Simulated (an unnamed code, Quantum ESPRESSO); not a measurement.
Computed results, one entry a study.

```
! title: Evanescent states of ZrO2, fluorite type, lattice constant set to 5.12 Å
! method: plane-wave DFT, PBE, GBRV ultrasoft pseudopotentials (and 2 further levels or steps)
! program: Quantum ESPRESSO 7.5 and the unnamed code
! settings of one run: cutoff 40 Ry, fixed occupations, nbnd 28, SCF threshold 1.00e-9 Ry, gbrv-pbe-1.5 potentials, 6×6×6 k-mesh
! notes: A semilocal gap is too small, often by a third to a half and by more in narrow-gap crystals, so real barriers decay faster. Spin-orbit coupling is left out; depending on the atoms that carry the levels of interest, it can split and shift them by tens to hundreds of meV.
! gap on the SCF mesh: 3.32 eV
! smallest κ at mid-gap among the four k points, at the zone centre: 0.270 Å⁻¹
! peak of the smallest κ in the stop band at the zone centre: 0.270 Å⁻¹
! peak of the smallest κ in the stop band at (1/2, 0): 0.474 Å⁻¹
! peak of the smallest κ in the stop band at (1/2, 1/2): 0.538 Å⁻¹
! peak of the smallest κ in the stop band at (1/4, 0): 0.331 Å⁻¹
! energy of the peak at the zone centre, over the highest filled level: 1.61 eV
! peak at the zone centre by the unnamed code: 0.270 Å⁻¹
CELL_PARAMETERS angstrom
3.62039 0.00000 0.00000
0.00000 3.62039 0.00000
0.00000 0.00000 5.12000
ATOMIC_POSITIONS crystal
Zr 0.00000 0.00000 0.00000
O 0.50000 0.00000 0.25000
O 0.00000 0.50000 0.25000
Zr 0.50000 0.50000 0.50000
O 0.50000 0.00000 0.75000
O 0.00000 0.50000 0.75000
```

Measured cost of this study's runs, whether or not they are used above (PBE, ZrO2, 6 atoms), on shared hosts:

| program | run | k-mesh | cutoff | hardware | wall time |
| --- | --- | --- | --- | --- | --- |
| unnamed code | SCF and transmission | 6×6×6 | 420 eV | 2 threads of Arm Neoverse V2 | 21 s |

Each time is that of one step. Some steps read the files of earlier runs, which need not all be listed here.

[Logs are printed without paths, hosts, clocks, repeated set-up lines and the standing remarks that a program may print on its own settings, such as how far it seeks lower states.]

[Hosts, paths, dates, database ids (printed as entryN), source tags and the programs' standing remarks are cut or masked in the printed files.]

[Maps of the electrostatic potential energy from the unnamed code leave out the sawtooth potential of an applied field or a dipole correction, so their vacuum need not be flat; planar profiles and work functions include it.]
